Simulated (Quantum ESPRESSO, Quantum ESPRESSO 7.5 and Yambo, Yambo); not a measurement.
# Excitons of InS (GaSe-type monolayer): kernels and approximations

Aim: follow the lowest exciton of InS (GaSe-type monolayer) as the mesh is refined.

Main program and level: Quantum ESPRESSO 7.5 and Yambo 5.3.0; PBE and many-body steps on it, plane waves.

## 1. The starting structure

The cell holds 4 atoms: 2 In and 2 S. Cell: a = 3.925 Å, b = 3.925 Å, c = 19.000 Å, α = 90.0°, β = 90.0°, γ = 120.0°. Vacuum lies along c.

The structure was relaxed with PBE. The runs that relaxed it are not among those shown.

## 2. Empty states on the mesh, 6×6×1 mesh, 98 bands

This step: Quantum ESPRESSO 7.5; DFT, PBE, plane waves, norm-conserving pseudopotentials.

The sums over transitions need many empty states on a uniform mesh; this step solves for them.

pw.in

```
&control
  calculation = 'nscf'
  prefix = 'x'
  outdir = 'o'
  pseudo_dir = 'pseudo'
/
&system
  ibrav = 0
  nat = 4
  ntyp = 2
  ecutwfc = 80.0
  nbnd = 98
  force_symmorphic = .true.
/
&electrons
  conv_thr = 1e-9
  electron_maxstep = 80
  diago_full_acc = .true.
  diago_thr_init = 5e-6
/
ATOMIC_SPECIES
  In 114.82 In.upf
  S 32.06 S.upf
CELL_PARAMETERS angstrom
  3.9248451549 0.0000000003 0.0000000000
  -1.9624225777 3.3990156099 0.0000000000
  0.0000000000 0.0000000000 19.0000000000
ATOMIC_POSITIONS crystal
  In 0.3333333333 0.6666666667 0.5743612420
  In 0.3333333333 0.6666666667 0.4256387580
  S 0.6666666667 0.3333333333 0.6362029733
  S 0.6666666667 0.3333333333 0.3637970267
K_POINTS automatic
  6 6 1 0 0 0
```

Command:

```bash
> OMP_NUM_THREADS=1 mpirun -n 8 pw.x -nk 4 -in pw.in > pw.out
```

Log:

```text
Program PWSCF v.7.5 starts

     This program is part of the open-source Quantum ESPRESSO suite
     for quantum simulation of materials; please cite
         "P. Giannozzi et al., J. Phys.:Condens. Matter 21 395502 (2009);
         "P. Giannozzi et al., J. Phys.:Condens. Matter 29 465901 (2017);
         "P. Giannozzi et al., J. Chem. Phys. 152 154105 (2020);
     in publications or presentations arising from this work. More details at

     Atomic positions and unit cell read from directory:
     o/x.save/

     Message from routine setup:
[...]
-115.3765-115.3752 -73.8624 -73.8622 -73.8609 -73.8606 -73.8390 -73.8190
[...]
21.0197  21.1758  21.5765  21.9319  22.3866  23.2646  23.3062  23.5510
    23.7676  23.8564  23.9039  24.1472  24.2643  24.3562  24.5934  24.8214
    25.0032  25.3967

          k = 0.0000-0.5774 0.0000 ( 20692 PWs)   bands (ev):

     [... further k-points ...]

     highest occupied, lowest unoccupied level (ev):    -0.7646    0.8802

     XML data file, pseudopotentials, collected wavefunctions

=------------------------------------------------------------------------------=
   JOB DONE.
=------------------------------------------------------------------------------=
```

Run time: 22 s. Hardware: 8 MPI ranks of Arm Neoverse V2, shared host; peak memory 1.2 GiB; 3 min of CPU time.

This step gave:

```yaml
gap: 1.645 eV
k_of_the_valence_top: 0, 0.1667, 0
k_of_the_conduction_bottom: 0, 0, 0
least_direct_gap: 1.728 eV
k_points_computed: 7
lowest_point_of_the_top_converged_band_above_the_valence_top: 24.99 eV
```

On this mesh the gap is 1.645 eV.

The density comes from a self-consistent run that is not shown.

## 3. Conversion and set-up

This step: Yambo 5.3.0; conversion and set-up on PBE, plane waves, norm-conserving pseudopotentials.

The states are converted to the many-body program's format and the q mesh is built.

Command:

```bash
> (cd o/x.save; p2y > p2y.log; mv SAVE ../..); yambo > setup.log
```

Log:

```text
 Yambo, version 5.3.0

 [02] CORE Variables Setup
 =========================

  [02.01] Unit cells
  ==================

  Cell kind             :  HCP
  Atoms in the cell     :  In  S
  number of In atoms    :  2
  number of S  atoms    :  2

  List of atomic masses
  Mass of In    :  114.8200
  Mass of S     :  32.06000

  List of atomic coordinates    : [cc]
  In1       : -0.68580E-09   4.2821       20.622      order 1
  In2       : -0.68580E-09   4.2821       15.282      order 2
  S1       :   3.70844   2.14107  22.84274  order 3
[...]
BZ  Q-points                                      :   36

 K/Q-points units:
 rlu = crystal or reduced units; cc = cartesian coordinates; iku = interal k-units

 Q [1]          [rlu]:  0.000000  0.000000  0.000000
 Q [2]          [rlu]:  0.14337E-17  0.16667       0.0000
 Q [3]          [rlu]:  0.28675E-17  0.33333       0.0000
 Q [4]          [rlu]: -0.43012E-17 -0.50000       0.0000
 Q [5]          [rlu]:  0.166667  0.166667  0.000000
 Q [6]          [rlu]:  0.166667  0.333333  0.000000
 Q [7]          [rlu]:  0.333333  0.333333  0.000000

  [03.01] X indexes
  =================

   [03.01.01] Sigma indexes
   ========================

 [06] Game Over & Game summary
```

## 4. Screening and self-energy, 6×6×1 mesh, 98 bands, screening to 88.4 eV

G0W0 replaces the xc potential by the self-energy, built once from these orbitals. Only a window of levels is corrected, while the sums run over the empty bands that the input names.

This step: G0W0 on PBE, plane waves, norm-conserving pseudopotentials.

gw1.in

```
HF_and_locXC
gw0
dyson
ppa
em1d
rim_cut
rim_w
RandQpts= 3000000
RandGvec= 100 RL
CUTGeo= "slab z"
RandGvecW= 9 RL
EXXRLvcs= 80 Ry
VXCRLvcs= 320 Ry
Chimod= "HARTREE"
% BndsRnXp
 1 | 98 |
%
NGsBlkXp= 6.5 Ry
% LongDrXp
 1 | 1 | 0 |
%
% GbndRnge
 1 | 98 |
%
DysSolver= "n"
ExtendOut
PPAPntXp= 27.21138 eV
% QPkrange
 2 | 2 | 26 | 29 |
 1 | 1 | 26 | 29 |
%
```

Command:

```bash
> OMP_NUM_THREADS=2 mpirun -n 4 yambo -F gw1.in -J gw1 -C gw1 > gw1.log
```

Log:

```text
 Yambo, version 5.3.0

 [02] CORE Variables Setup
 =========================

  [... cell, symmetries and grids as in the set-up ...]

  [02.05] Energies & Occupations
  ==============================

  [X] === General ===
  [X] Electronic Temperature                        :  0.000000  0.000000 [eV K]
  [X] Bosonic    Temperature                        :  0.000000  0.000000 [eV K]
  [X] Finite Temperature mode                       : no
  [X] El. density                                   :  0.21304E+24 [cm-3]
[...]
Sc bands terminator                              : no
  Sx RL components                                 :  20671

  QP @ state[ 1 ] K range                          :  1  2
  QP @ state[ 1 ] b range                          :  26  29
  GF energies kind                                 : Perdew, Burke & Ernzerhof(X)+Perdew, Burke & Ernzerhof(C)
  GF WF`s kind                                     : Perdew, Burke & Ernzerhof(X)+Perdew, Burke & Ernzerhof(C)
  Xs energies kind                                 : Perdew, Burke & Ernzerhof(X)+Perdew, Burke & Ernzerhof(C)
  Xs WF`s kind                                     : Perdew, Burke & Ernzerhof(X)+Perdew, Burke & Ernzerhof(C)

 [14] Game Over & Game summary
```

Numbers from this step:

- G0W0 gap on the points computed: 3.251 eV
- starting gap on the mesh: 1.645 eV
- k of the valence top: 0, 0.1667, 0
- k of the conduction bottom: 0, 0, 0
- least direct G0W0 gap on the computed points: 3.356 eV

The gap on the mesh goes from 1.64 eV to 3.25 eV, a correction of +1.61 eV.

The gap opens by 1.606 eV; the next steps shift the empty bands rigidly by 1.628 eV, the correction at the start's least direct gap.

## 5. Empty states on the mesh, 6×6×1 mesh, 57 bands

This step: Quantum ESPRESSO 7.5; DFT, PBE, plane waves, norm-conserving pseudopotentials.

Edit pw.in of step 2 so:

```diff
@@ -11,3 +11,3 @@
   ecutwfc = 80.0
-  nbnd = 98
+  nbnd = 57
   force_symmorphic = .true.
```

Command:

```bash
> OMP_NUM_THREADS=1 mpirun -n 8 pw.x -nk 4 -in pw.in > pw.out
```

Log:

```text
[banner, memory and clock lines left out]
Program PWSCF v.7.5 starts

     Atomic positions and unit cell read from directory:
     o/x.save/

     Message from routine setup:
     using ibrav=0 with symmetry is DISCOURAGED, use correct ibrav instead

     bravais-lattice index     =            0
     lattice parameter (alat)  =       7.4169  a.u.
     unit-cell volume          =    1710.5111 (a.u.)^3
     number of atoms/cell      =            4
     number of atomic types    =            2
     number of electrons       =        54.00
[...]
-115.3765-115.3752 -73.8622 -73.8621 -73.8607 -73.8606 -73.8391 -73.8190
[...]
15.0481

          k =-0.0000 0.3849 0.0000 ( 20650 PWs)   bands (ev):

  -115.3765-115.3752 -73.8624 -73.8622 -73.8609 -73.8606 -73.8390 -73.8190
[...]
9.2751   9.5649  10.2180  10.4490  11.0638  11.1213  11.5883  12.2094
    12.3413  12.7587  13.0620  13.4054  14.3553  14.4424  14.4858  15.0312
    15.1821

          k = 0.0000-0.5774 0.0000 ( 20692 PWs)   bands (ev):

     [... further k-points ...]

     highest occupied, lowest unoccupied level (ev):    -0.7646    0.8802

     XML data file, pseudopotentials, collected wavefunctions
```

Run time: 9.9 s. Hardware: 8 MPI ranks; peak memory 0.98 GiB; 78 s of CPU time.

This step gave:

| Property | Result |
| --- | --- |
| gap | 1.645 eV |
| k of the valence top | 0, 0.1667, 0 |
| k of the conduction bottom | 0, 0, 0 |
| least direct gap | 1.728 eV |
| k points computed | 7 |
| lowest point of the top converged band, above the valence top | 15.26 eV |

On this mesh the gap is 1.645 eV.

## 6. Conversion and set-up

This step: Yambo 5.3.0; conversion and set-up on PBE, plane waves, norm-conserving pseudopotentials.

Command:

```bash
> (cd o/x.save; p2y > p2y.log; mv SAVE ../..); yambo > setup.log
```

Log:

```text
 Yambo, version 5.3.0

 [02] CORE Variables Setup
 =========================

  [02.01] Unit cells
  ==================

  Cell kind             :  HCP
  Atoms in the cell     :  In  S
  number of In atoms    :  2
  number of S  atoms    :  2

  List of atomic masses
  Mass of In    :  114.8200
  Mass of S     :  32.06000

  List of atomic coordinates    : [cc]
  In1       : -0.68580E-09   4.2821       20.622      order 1
  In2       : -0.68580E-09   4.2821       15.282      order 2
  S1       :   3.70844   2.14107  22.84274  order 3
[...]
BZ  Q-points                                      :   36

 K/Q-points units:
 rlu = crystal or reduced units; cc = cartesian coordinates; iku = interal k-units

 Q [1]          [rlu]:  0.000000  0.000000  0.000000
 Q [2]          [rlu]:  0.14337E-17  0.16667       0.0000
 Q [3]          [rlu]:  0.28675E-17  0.33333       0.0000
 Q [4]          [rlu]: -0.43012E-17 -0.50000       0.0000
 Q [5]          [rlu]:  0.166667  0.166667  0.000000
 Q [6]          [rlu]:  0.166667  0.333333  0.000000
 Q [7]          [rlu]:  0.333333  0.333333  0.000000

  [03.01] X indexes
  =================

   [03.01.01] Sigma indexes
   ========================

 [06] Game Over & Game summary
```

[end of part 1 of 5]

[Paths, hosts, dates, memory and timing lines, banners, echoed tables and standing remarks are left out of the program output.]

[Logs are printed without paths, hosts, clocks, repeated set-up lines and the standing remarks that a program may print on its own settings, such as how far it seeks lower states.]

[Runs of the session that timed out or met a known fault of the program may be left out.]

[Hosts, paths, dates, database ids (printed as entryN), source tags and the programs' standing remarks are cut or masked in the printed files.]
